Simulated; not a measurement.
Some values are withheld and marked by numbers in brackets.

**TlSe3F (built on the sites of a database entry of TlIO3): from the cell to its phonons**

Symmetry: R3m, No. 160, trigonal system. The conventional cell has a = 6.857 Å, b = 6.857 Å, c = 8.884 Å, α = 90.00°, β = 90.00°, γ = 120.00°. Nearest to Tl lie 1 F at 2.39 Å. Nearest to F lie 1 Tl at 2.39 Å. Nearest to Se lie 2 Se at 2.41 Å. Farther neighbours and most contacts between anions are not listed.

```xyz
5
Lattice="3.4285 1.9795 2.9612 -3.4285 1.9795 2.9612 0.0000 -3.9589 2.9612" Properties=species:S:1:pos:R:3 pbc="T T T"
Tl    0.0000    0.0000   -0.9286
F     0.0000    0.0000    5.5690
Se    2.2224    1.2831    5.3756
Se   -2.2224    1.2831    5.3756
Se    0.0000   -2.5662    5.3756
```

```
method                                                  : DFT PBEsol, scalar-relativistic, plane waves, PAW
program                                                 : unnamed code
settings of one run                                     : cutoff 420 eV, 6×6×6 k-mesh, 2×2×2 q-mesh, fixed occupations
cost                                                    : 5 runs, 2 min in all on 8 threads of AMD EPYC 9R45, shared host (the runs of this entry)
notes                                                   : The structure was built from a prototype and need not be the compound’s stable phase. The program’s warnings: phonon interpolation lacks quadrupole term and vibrations at or below zero. The program warns that the interpolation holds no quadrupole term, so branches close to Γ can be off in this crystal. Spin-orbit coupling is left out, which can matter for the heavy elements here. The starting cell was built on a prototype and not taken from a measurement, so the phase need not exist. With the field response the log warns that the k mesh is coarse for the force constants too, so the frequencies may not be converged. These are harmonic frequencies at zero temperature: anharmonic shifts, linewidths and thermal expansion are left out.
space group after relaxation (within 0.01 Å)            : R3m
volume per atom                                         : 24.1 Å³
gap on the k-mesh                                       : 0.279 eV
highest optical mode at the zone centre (no LO-TO term) : [1]
top of the zone-centre spectrum with the field          : 310 cm⁻¹
lowest optical zone-centre mode                         : 18.9 cm⁻¹
mean high-frequency dielectric constant                 : 14.5
mean static dielectric constant                         : 118
largest Born charge (third of the trace)                : 2.32 e
lowest mode on the q mesh (acoustic modes at Γ apart)   : -52.3 cm⁻¹
highest frequency on the path or at a solved wavevector : 310 cm⁻¹
imaginary modes on the 2×2×2 q mesh                     : yes
```

Fill in the bracketed values.

[1] highest optical mode at the zone centre (no LO-TO term) (TlSe3F (built on the sites of a database entry of TlIO3)): 297 cm⁻¹. Without the field, the optical modes at Γ span 19 to 297 cm⁻¹.

[Logs are printed without paths, hosts, clocks, repeated set-up lines and the standing remarks that a program may print on its own settings, such as how far it seeks lower states.]

[Hosts, paths, dates, database ids (printed as entryN), source tags and the programs' standing remarks are cut or masked in the printed files.]
